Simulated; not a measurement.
# Calculated records

Some values are withheld and marked by numbers in brackets.

```
The perfect Nb wire along [111], 4 atoms a period
1.0
     9.14100    0.00000    0.00000
     0.00000   10.85400    0.00000
     0.00000    0.00000    2.62245
Nb
4
Direct
  0.35409 0.49990 0.98387
  0.49978 0.69666 0.33328
  0.50017 0.30334 0.33338
  0.64586 0.50010 0.68280
# method: DFT PBE, plane waves, PAW; relaxation of a wire's period; PAW set soft_1 (and 1 further level or step)
# program: unnamed code
# settings of one run: cutoff 420 eV, 1×1×28 k-mesh, Fermi-Dirac occupations, smearing width 0.05 eV, PAW set soft 1
# cost: 2 runs, 35 s in all on 4 threads of Arm Neoverse V2, shared host (the runs of this entry)
# notes: Values taken over the cell’s volume include its vacuum.
# cell length, PBE: 2.622 Å
# ballistic conductance by band crossings, a lower bound, PBE: [1]
```

Q: Give the missing entries.

[1] ballistic conductance by band crossings, a lower bound, PBE (Nb wire along [111], 4 atoms a period): 5 G₀. Under PBE the cell's length is 2.62 Å, and the bands cross the Fermi level 5 times between Γ and Z, which gives a perfect wire at least 5 G₀ (opposite crossings within one step of the path cancel in such a count).

[Logs are printed without paths, hosts, clocks, repeated set-up lines and the standing remarks that a program may print on its own settings, such as how far it seeks lower states.]

[Hosts, paths, dates, database ids (printed as entryN), source tags and the programs' standing remarks are cut or masked in the printed files.]
